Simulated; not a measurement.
Computed results, one entry a study.

**Mo2CCl2 MXene bilayer (AB) in a perpendicular field**

The cell holds 10 atoms: 4 Cl, 4 Mo and 2 C. Cell: a = 3.331 Å, b = 3.331 Å, c = 32.230 Å, α = 90.0°, β = 90.0°, γ = 120.0°. Regions: layer 1: Mo2CCl2 MXene, 5 atoms (2 Cl, 2 Mo and 1 C); layer 2: Mo2CCl2 MXene, 5 atoms (2 Cl, 2 Mo and 1 C). Vacuum lies along c.

- method: plane-wave DFT, PBE-D3(BJ), built-in PAW (and 1 further level or step)
- program: unnamed code
- settings of one run: cutoff 420 eV, 18×18×1 k-mesh, smearing width 0.02585 eV, 2 layers, stack Mo2CCl2 MXene bilayer (AB), PAW set soft 2
- cost: 9 runs, 9.2 min in all on 4 threads of Arm Neoverse V1, shared host (the runs of this entry)
- notes: This run has no spin polarisation, although Mo can carry a moment. The program’s warnings: xc potential rough in thin density. The main runs have no spin polarisation; a magnetic state could lie lower and would change these results. Spin-orbit coupling is left out, which matters for the bands of elements this heavy. The MXene’s terminations sit over the metal atoms of its far layer; the site over carbon or nitrogen, which some compounds prefer, was not run.
- gap without field: none
- work function, upper face: 4.43 eV
- equivalent conductor thickness, atoms held: 15.7 Å

The induced dipole equals that of a perfect conductor 15.69 Å thick, while the outer atoms lie 14.23 Å apart. There is no gap over 0.03 eV, with or without the field.

[Hosts, paths, dates, database ids (printed as entryN), source tags and the programs' standing remarks are cut or masked in the printed files.]

[Maps of the electrostatic potential energy from the program leave out the sawtooth potential of an applied field or a dipole correction, so their vacuum need not be flat; planar profiles and work functions include it.]
